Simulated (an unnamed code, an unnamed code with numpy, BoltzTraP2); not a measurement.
# Band extrema and thermoelectric coefficients of MgHgSe2 (invented, CuAu-ordered zincblende type), part 2 of 2

How do electrons and holes move in MgHgSe2 (invented, CuAu-ordered zincblende type)? Find the band edges, their curvature and the transport coefficients against doping.

unnamed code; DFT PBE, scalar-relativistic, plane waves, PAW.

So far, gap on the ground-state mesh (eV): step 2 (a first look on a coarse mesh) 0.781; step 3 (rough relaxation) 0.540; step 4 (relaxing the structure) 0.562; step 5 (tighter thresholds) 0.563; step 7 (curvature at the band edges) 0.563.

## Step 8: Transport from the interpolated bands

The bands are interpolated by star functions and summed on a fine mesh. With rigid bands and one relaxation time τ, the Seebeck coefficient is free of τ and the conductivities scale with it.

This step: DFT PBE, scalar-relativistic, plane waves, PAW (unnamed code with numpy post-processing).

This step gave:

| Property | Result |
| --- | --- |
| hole density-of-states mass at 300 K | 1.72 m_e, all valleys |
| electron density-of-states mass at 300 K | 0.09 m_e, all valleys; rough where light |
| gap used | 0.5629 eV |

Rigid bands, constant relaxation time; rows that the mesh does not resolve are left out; y agrees with x. Transport, by row, the first 40 of 41 rows:

| T (K) | doping (cm^-3, + holes) | mu - E_VBM (eV) | S x (uV/K) | S z (uV/K) | sigma/tau x (1/(Ω m s)) | sigma/tau z (1/(Ω m s)) | kappa_e/tau x (W/(m K s)) | kappa_e/tau z (W/(m K s)) | S² sigma/tau x (W/(m K² s)) | S² sigma/tau z (W/(m K² s)) | R_H, B along z (cm³/C) | Lorenz number (1e-8 V²/K²) | conductivity mass (m_e) | minority/majority carriers | mean S with tau ~ 1/DOS (uV/K) |
| --- | --- | --- | --- | --- | --- | --- | --- | --- | --- | --- | --- | --- | --- | --- | --- |
| 300 | -1.00e21 | 1.793 | -18.4 | -19 | 6.58e19 | 6.19e19 | 4.83e14 | 4.51e14 | 2.23e10 | 2.23e10 | -0.00538 | 2.44 | 0.437 | 4.30e-32 | 3 |
| 300 | -3.00e20 | 1.422 | -12.7 | -15.5 | 2.76e19 | 2.46e19 | 2.02e14 | 1.80e14 | 4.48e9 | 5.95e9 | -0.0202 | 2.43 | 0.318 | 2.40e-25 | 3 |
| 300 | -1.00e20 | 1.103 | -19.7 | -21.3 | 1.38e19 | 1.15e19 | 1.02e14 | 8.52e13 | 5.33e9 | 5.22e9 | -0.0627 | 2.48 | 0.216 | 1.60e-19 | -0.2 |
| 300 | -3.00e19 | 0.8641 | -35.7 | -36.7 | 6.06e18 | 4.77e18 | 4.22e13 | 3.43e13 | 7.70e9 | 6.42e9 | -0.207 | 2.34 | 0.15 | 5.80e-15 | -5.6 |
| 300 | 1.00e17 | 0.1639 | 772.4 | 762.9 | 3.08e15 | 2.56e15 | 1.94e10 | 1.72e10 | 1.84e9 | 1.49e9 | 98.5 | 2.14 | 0.969 | 1.30e-6 | 696.4 |
| 300 | 1.00e18 | 0.1042 | 574.2 | 564.7 | 3.08e16 | 2.55e16 | 1.93e11 | 1.72e11 | 1.02e10 | 8.14e9 | 9.84 | 2.13 | 0.969 | 1.30e-8 | 501.1 |
| 300 | 3.00e18 | 0.0755 | 479.8 | 470.6 | 9.26e16 | 7.65e16 | 5.80e11 | 5.16e11 | 2.13e10 | 1.69e10 | 3.26 | 2.14 | 0.969 | 1.50e-9 | 406.8 |
| 300 | 1.00e19 | 0.0433 | 377.2 | 368.9 | 3.09e17 | 2.54e17 | 1.94e12 | 1.72e12 | 4.40e10 | 3.45e10 | 0.965 | 2.15 | 0.97 | 1.30e-10 | 304.4 |
| 300 | 3.00e19 | 0.0118 | 285.9 | 279.9 | 9.29e17 | 7.52e17 | 5.92e12 | 5.19e12 | 7.59e10 | 5.89e10 | 0.309 | 2.18 | 0.972 | 1.20e-11 | 213.5 |
| 300 | 1.00e20 | -0.0291 | 193.9 | 194.2 | 3.08e18 | 2.42e18 | 2.03e13 | 1.73e13 | 1.16e11 | 9.14e10 | 0.0828 | 2.25 | 0.985 | 7.70e-13 | 123.4 |
| 300 | 3.00e20 | -0.0796 | 128.2 | 134.7 | 8.88e18 | 7.04e18 | 6.10e13 | 4.95e13 | 1.46e11 | 1.28e11 | 0.0223 | 2.31 | 1.02 | 3.60e-14 | 64.8 |
| 300 | 1.00e21 | -0.1624 | 77.1 | 77.8 | 2.73e19 | 2.30e19 | 1.92e14 | 1.53e14 | 1.62e11 | 1.39e11 | 0.00466 | 2.3 | 1.09 | 4.40e-16 | 37.4 |
| 600 | -3.00e20 | 1.413 | -28.8 | -31.6 | 2.74e19 | 2.44e19 | 4.15e14 | 3.72e14 | 2.28e10 | 2.44e10 | -0.0204 | 2.53 | 0.32 | 8.80e-13 | 9.5 |
| 600 | -1.00e20 | 1.094 | -39.3 | -42.9 | 1.37e19 | 1.14e19 | 1.95e14 | 1.64e14 | 2.11e10 | 2.10e10 | -0.063 | 2.39 | 0.218 | 1.30e-9 | -1.8 |
| 600 | -3.00e19 | 0.8513 | -69.4 | -71 | 5.80e18 | 4.63e18 | 7.82e13 | 6.34e13 | 2.80e10 | 2.33e10 | -0.212 | 2.26 | 0.156 | 4.60e-7 | -13.4 |
| 600 | -1.00e19 | 0.7067 | -118.2 | -118.3 | 2.36e18 | 1.87e18 | 2.93e13 | 2.36e13 | 3.29e10 | 2.62e10 | -0.639 | 2.08 | 0.129 | 2.30e-5 | -46 |
| 600 | -3.00e18 | 0.6022 | -196.8 | -195.5 | 7.84e17 | 6.27e17 | 9.09e12 | 7.35e12 | 3.04e10 | 2.40e10 | -2.13 | 1.94 | 0.116 | 5.70e-4 | -129 |
| 600 | -1.00e18 | 0.5316 | -281.1 | -279.4 | 2.73e17 | 2.19e17 | 3.26e12 | 2.64e12 | 2.16e10 | 1.71e10 | -6.34 | 2 | 0.111 | 0.0067 | -216.6 |
| 600 | -1.00e17 | 0.427 | -394.2 | -392.5 | 4.30e16 | 3.46e16 | 2.11e12 | 1.69e12 | 6.68e9 | 5.34e9 | -39.4 | 8.18 | - | 0.34 | -378 |
| 600 | 1.00e17 | 0.3706 | -207.3 | -207 | 1.85e16 | 1.49e16 | 4.07e12 | 3.25e12 | 7.97e8 | 6.40e8 | -70.3 | 36.5 | - | 0.34 | -469.7 |
| 600 | 1.00e18 | 0.2725 | 596.7 | 593.6 | 3.11e16 | 2.50e16 | 2.71e12 | 2.14e12 | 1.11e10 | 8.83e9 | 1.95 | 14.4 | 0.976 | 0.0077 | -504.5 |
| 600 | 3.00e18 | 0.2159 | 586.9 | 583.7 | 8.71e16 | 7.01e16 | 1.96e12 | 1.49e12 | 3.00e10 | 2.39e10 | 2.06 | 3.69 | 1.04 | 8.70e-4 | -41.1 |
| 600 | 1.00e19 | 0.1532 | 494.2 | 490.9 | 2.88e17 | 2.31e17 | 4.00e12 | 2.95e12 | 7.02e10 | 5.58e10 | 0.67 | 2.26 | 1.05 | 7.70e-5 | 350.3 |
| 600 | 3.00e19 | 0.0949 | 401.8 | 398.7 | 8.60e17 | 6.92e17 | 1.13e13 | 8.26e12 | 1.39e11 | 1.10e11 | 0.222 | 2.13 | 1.05 | 8.30e-6 | 307.4 |
| 600 | 1.00e20 | 0.0276 | 302.8 | 299.8 | 2.85e18 | 2.28e18 | 3.73e13 | 2.68e13 | 2.61e11 | 2.05e11 | 0.0634 | 2.12 | 1.06 | 6.80e-7 | 215.5 |
| 600 | 3.00e20 | -0.0421 | 219.6 | 215.6 | 8.36e18 | 6.72e18 | 1.10e14 | 7.69e13 | 4.03e11 | 3.13e11 | 0.0189 | 2.11 | 1.08 | 5.90e-8 | 137.8 |
| 600 | 1.00e21 | -0.1405 | 143.5 | 132.1 | 2.65e19 | 2.12e19 | 3.52e14 | 2.33e14 | 5.45e11 | 3.70e11 | 0.00444 | 2.11 | 1.14 | 2.60e-9 | 74.5 |
| 900 | -1.00e20 | 1.079 | -60.1 | -64.9 | 1.33e19 | 1.11e19 | 2.81e14 | 2.39e14 | 4.80e10 | 4.70e10 | -0.0642 | 2.35 | 0.224 | 4.00e-6 | -4.6 |
| 900 | -3.00e19 | 0.8297 | -102.3 | -105.2 | 5.50e18 | 4.42e18 | 1.06e14 | 8.76e13 | 5.75e10 | 4.88e10 | -0.217 | 2.16 | 0.165 | 3.30e-4 | -29.3 |
| 900 | -1.00e19 | 0.6748 | -162.8 | -164.1 | 2.18e18 | 1.74e18 | 4.10e13 | 3.35e13 | 5.78e10 | 4.68e10 | -0.647 | 2.11 | 0.14 | 0.0072 | -83.1 |
| 900 | -3.00e18 | 0.5586 | -232 | -232.8 | 7.84e17 | 6.27e17 | 2.27e13 | 1.79e13 | 4.22e10 | 3.40e10 | -1.92 | 3.2 | - | 0.098 | -172.3 |
| 900 | -1.00e18 | 0.4986 | -249.4 | -251.6 | 4.25e17 | 3.39e17 | 2.63e13 | 2.02e13 | 2.64e10 | 2.15e10 | -3.49 | 6.82 | - | 0.41 | -233.5 |
| 900 | -1.00e17 | 0.4664 | -228.6 | -233 | 3.08e17 | 2.46e17 | 3.26e13 | 2.48e13 | 1.61e10 | 1.33e10 | -4.58 | 11.6 | - | 0.91 | -270.3 |
| 900 | 1.00e17 | 0.4592 | -218.5 | -223.6 | 2.88e17 | 2.30e17 | 3.43e13 | 2.61e13 | 1.37e10 | 1.15e10 | -4.81 | 13.1 | - | 0.91 | -279.1 |
| 900 | 1.00e18 | 0.4285 | -143.2 | -152.3 | 2.24e17 | 1.78e17 | 4.26e13 | 3.23e13 | 4.59e9 | 4.13e9 | -5.46 | 20.9 | - | 0.42 | -323.4 |
| 900 | 3.00e18 | 0.3766 | 108.9 | 92.2 | 1.84e17 | 1.45e17 | 5.15e13 | 3.92e13 | 2.18e9 | 1.23e9 | -4 | 30.8 | - | 0.11 | -372.7 |
| 900 | 1.00e19 | 0.2913 | 450.9 | 433.9 | 3.02e17 | 2.34e17 | 3.52e13 | 2.66e13 | 6.14e10 | 4.41e10 | -0.133 | 12.9 | 1.02 | 0.013 | -383.1 |
| 900 | 3.00e19 | 0.2061 | 457.2 | 441.9 | 8.11e17 | 6.26e17 | 2.56e13 | 1.76e13 | 1.69e11 | 1.22e11 | 0.146 | 3.41 | 1.13 | 0.0015 | -105.8 |
| 900 | 1.00e20 | 0.1096 | 368.6 | 353.1 | 2.65e18 | 2.04e18 | 5.10e13 | 3.19e13 | 3.61e11 | 2.55e11 | 0.0508 | 2.02 | 1.15 | 1.30e-4 | 196 |
| 900 | 3.00e20 | 0.0158 | 280.5 | 263.7 | 7.85e18 | 6.01e18 | 1.41e14 | 8.63e13 | 6.18e11 | 4.18e11 | 0.0161 | 1.89 | 1.17 | 1.30e-5 | 183.1 |

Mean of the diagonal. Seebeck coefficient against p-type doping:

| p-type doping (cm^-3) | 300 K (μV/K) | 600 K (μV/K) | 900 K (μV/K) |
| --- | --- | --- | --- |
| 1.0e17 | 769 | -207 | -220 |
| 1.0e18 | 571 | 596 | -146 |
| 3.0e18 | 477 | 586 | 103 |
| 1.0e19 | 374 | 493 | 445 |
| 3.0e19 | 284 | 401 | 452 |
| 1.0e20 | 194 | 302 | 363 |
| 3.0e20 | 130 | 218 | 275 |
| 1.0e21 | 77.4 | 140 | 184 |

The density of states has structure finer than the step of the table below, so its rows give means over 0.1 eV, whole bins alone (the curve runs from -1.5 to 2.06 eV). Peaks (eV: height): -1.28: 5.89, -0.40: 5.70.

Density of states against energy, zero at the valence-band maximum; means over each step:

```
energy (eV)  density of states (states/eV/cell)
       -1.4                                5.56
       -1.3                                5.66
       -1.2                                5.24
       -1.1                                4.99
       -1.0                                3.54
       -0.9                                3.20
       -0.8                                3.36
       -0.7                                3.49
       -0.6                                3.33
       -0.5                                3.83
       -0.4                                4.60
       -0.3                                2.56
       -0.2                                1.61
       -0.1                               0.789
        0.0                               0.125
        0.1                                   0
        0.2                                   0
        0.3                                   0
        0.4                                   0
        0.5                                   0
        0.6                             0.00385
        0.7                              0.0100
        0.8                              0.0166
        0.9                              0.0244
        1.0                              0.0348
        1.1                              0.0473
        1.2                              0.0598
        1.3                              0.0784
        1.4                              0.0968
        1.5                               0.122
        1.6                               0.201
        1.7                               0.289
        1.8                               0.388
        1.9                               0.509
        2.0                               0.703
```

The hot, lightly doped rows show conduction by both carriers. Its onset is set by the gap, which a semilocal level does not get right.

Settings: bands on 14×14×10 points, 1384 star functions (5 a point), sums on 81×81×60; no shift of the gap.

The thermal density-of-states mass of electrons, 0.09 mₑ, differs from 0.075 mₑ from the curvature and the valley count: the sum on the mesh is rough for so light a band.

## Step 9: BoltzTraP2

BoltzTraP2 reads the same dense bands, as an independent check.

This step: DFT PBE, scalar-relativistic, plane waves, PAW; rigid bands, constant relaxation time (BoltzTraP2 26.3.1).

Run with:

```bash
btp2 -vv -n 2 interpolate -m 5 -e -0.1 -E 0.1 boltztrap.boltztrap
btp2 -vv -n 2 integrate interpolation.bt2 300:1000:300
```

Wall time 3.3 s (2 threads of Arm Neoverse V2, shared host); peak memory 0.7 GiB.

Resolved: 1.6 or more steps of the interpolation mesh to the thermal or Fermi wavevector, and some 400 points in the thermal shell; interpolated between the rows of .condtens and .halltens to the stated doping; y agrees with x. Transport, by row:

```
T (K)  doping (cm^-3, + holes)  mu - E_VBM (eV)  S x (uV/K)  S z (uV/K)  sigma/tau x (1/(Ω m s))  sigma/tau z (1/(Ω m s))  kappa_e/tau x (W/(m K s))  kappa_e/tau z (W/(m K s))  R_H xyz, B along z (cm³/C)  resolved by the mesh
  300                 -1.00e21            1.794       -32.9       -12.6                  6.17e19                  5.60e19                    5.02e14                    4.91e14                    -0.00563                   yes
  300                 -3.00e20            1.423       -19.8       -28.2                  2.55e19                  2.61e19                    2.22e14                    1.71e14                     -0.0222                    no
  300                 -1.00e20              1.1        -3.7         -24                  1.47e19                  1.07e19                    9.83e13                    8.25e13                     -0.0601                    no
  300                 -3.00e19            0.864       -35.9       -10.3                  7.57e18                  4.89e18                    3.20e13                    3.16e13                      -0.167                    no
  300                 -1.00e19            0.717       -23.5       -52.6                  2.30e18                  1.66e18                    1.63e13                    1.44e13                      -0.709                    no
  300                 -1.00e18           0.5834        -240      -197.1                  2.96e17                  2.76e17                    1.01e12                    1.12e12                       -6.26                    no
  300                  1.00e18           0.1048         578       564.6                  3.12e16                  2.51e16                    1.77e11                    1.72e11                        8.74                   yes
  300                  1.00e19           0.0438       379.7       369.3                  3.15e17                  2.49e17                    1.81e12                    1.72e12                       0.871                   yes
  300                  3.00e19           0.0123       285.7       281.1                  9.58e17                  7.39e17                    5.64e12                    5.13e12                       0.289                   yes
  300                  1.00e20          -0.0287       188.8       195.4                  3.19e18                  2.40e18                    2.04e13                    1.69e13                      0.0829                    no
  300                  3.00e20          -0.0791       124.4       134.4                  8.86e18                  6.98e18                    6.27e13                    4.86e13                      0.0227                    no
  300                  1.00e21          -0.1624        77.8        78.9                  2.72e19                  2.27e19                    1.91e14                    1.53e14                     0.00466                   yes
  600                 -1.00e21            1.783       -36.9       -33.6                  6.45e19                  6.03e19                    9.71e14                    9.12e14                    -0.00544                   yes
  600                 -3.00e20            1.413       -29.4       -36.4                  2.73e19                  2.46e19                    4.19e14                    3.63e14                     -0.0204                   yes
  600                 -1.00e20            1.093         -35       -40.2                  1.39e19                  1.11e19                    1.92e14                    1.71e14                     -0.0623                    no
  600                 -3.00e19           0.8517       -70.3       -68.3                  6.00e18                  4.56e18                    7.22e13                    6.45e13                      -0.205                    no
  600                 -1.00e19            0.703      -110.1      -117.3                  2.24e18                  1.78e18                    3.20e13                    2.40e13                      -0.679                    no
  600                 -1.00e18           0.5276      -285.8      -276.6                  2.72e17                  2.20e17                    2.74e12                    2.49e12                        -6.3                    no
  600                  1.00e18            0.273       590.7       586.3                  3.15e16                  2.50e16                    2.81e12                    2.25e12                        1.79                   yes
  600                  1.00e19           0.1537       491.9       491.2                  2.90e17                  2.29e17                    4.04e12                    2.95e12                       0.663                   yes
  600                  3.00e19           0.0954       399.5       399.1                  8.68e17                  6.85e17                    1.14e13                    8.22e12                        0.22                   yes
  600                  1.00e20           0.0281       300.4       300.2                  2.87e18                  2.26e18                    3.78e13                    2.67e13                      0.0637                   yes
  600                  3.00e20          -0.0417       218.1         216                  8.37e18                  6.67e18                    1.12e14                    7.67e13                      0.0191                   yes
  600                  1.00e21          -0.1403       143.6       132.7                  2.64e19                  2.11e19                    3.52e14                    2.33e14                     0.00443                   yes
  900                 -1.00e21            1.767       -52.5       -50.9                  6.38e19                  5.96e19                    1.44e15                    1.29e15                    -0.00545                   yes
  900                 -3.00e20            1.395       -46.6       -51.3                  2.72e19                  2.42e19                    6.42e14                    5.73e14                     -0.0206                   yes
  900                 -1.00e20            1.079       -59.1       -64.5                  1.34e19                  1.11e19                    2.79e14                    2.41e14                     -0.0639                    no
  900                 -3.00e19           0.8296      -103.6      -105.9                  5.50e18                  4.37e18                    1.04e14                    8.79e13                      -0.216                    no
  900                 -1.00e19           0.6725      -160.6        -163                  2.14e18                  1.70e18                    4.27e13                    3.40e13                      -0.662                    no
  900                 -1.00e18           0.4968      -244.8      -246.3                  4.31e17                  3.42e17                    2.67e13                    2.05e13                       -3.44                    no
  900                  1.00e18           0.4276      -141.2      -149.4                  2.29e17                  1.81e17                    4.29e13                    3.24e13                       -5.33                    no
  900                  1.00e19           0.2916       445.6       429.4                  3.04e17                  2.34e17                    3.60e13                    2.71e13                      -0.129                   yes
  900                  3.00e19           0.2064       455.4       441.6                  8.13e17                  6.23e17                    2.61e13                    1.79e13                       0.145                   yes
  900                  1.00e20           0.1099       367.4       353.4                  2.66e18                  2.03e18                    5.15e13                    3.19e13                       0.051                   yes
  900                  3.00e20           0.0161       279.7       264.1                  7.85e18                  5.98e18                    1.43e14                    8.61e13                      0.0162                   yes
  900                  1.00e21          -0.1039       191.5       170.4                  2.52e19                  1.87e19                    4.45e14                    2.65e14                     0.00412                   yes
```

Where its mesh resolves the carriers it lies within 8 µV/K of the own sums, in the mean over directions.

## Step 10: Summary of results

* gap: 0.563 eV, direct
* valence-band maximum: Γ
* conduction-band minimum: Γ
* electron masses (mₑ): 0.0667, 0.0667, 0.0959
* hole masses along [100], from the top branch down (mₑ): 3.36, 0.0665
* hole masses along [001], from the top branch down (mₑ): 0.925, 0.925
* Seebeck coefficient at 300 K, p-type 1e19 cm⁻³ (x, y, z): 377, 377, 369 µV/K

MgHgSe2 (invented, CuAu-ordered zincblende type) has a direct gap of 0.56 eV at this level, from Γ to Γ, with conductivity masses of 0.074 mₑ (from the curvature) for electrons and 0.97 mₑ (thermal average) for holes. It turns non-parabolic quickly (1.5 per eV), so the mass rises with filling. The valence top is 2-fold degenerate, so holes have several branches whose masses depend on direction. At 1e20 cm⁻³ and 300 K the power factor over τ is larger for holes, by a factor of 20; equal relaxation times are assumed, which favours heavy bands. At low doping and high temperature, carriers excited across this gap cut the Seebeck coefficient and raise the Lorenz number. BoltzTraP2 and the finer own interpolation differ by 1 µV/K in the median over 17 shared points, 8 at most. Between 1e17 and 1e18 cm⁻³ the Seebeck coefficient of holes falls by 198 µV/K, the (k/e) ln 10 = 198 µV/K a decade of a non-degenerate gas. Semilocal functionals usually give gaps that are too small, and light masses that are too light along with them. Spin–orbit coupling is left out, which can shift and split bands of the heavier elements. The structure was built on a prototype and is not known to exist; its stability against other structures was not tested.

[Launcher and loader lines and one remark on files are left out of these logs.]

[Logs are printed without paths, hosts, clocks, repeated set-up lines and the standing remarks that a program may print on its own settings, such as how far it seeks lower states.]

[Hosts, paths, dates, database ids (printed as entryN), source tags and the programs' standing remarks are cut or masked in the printed files.]
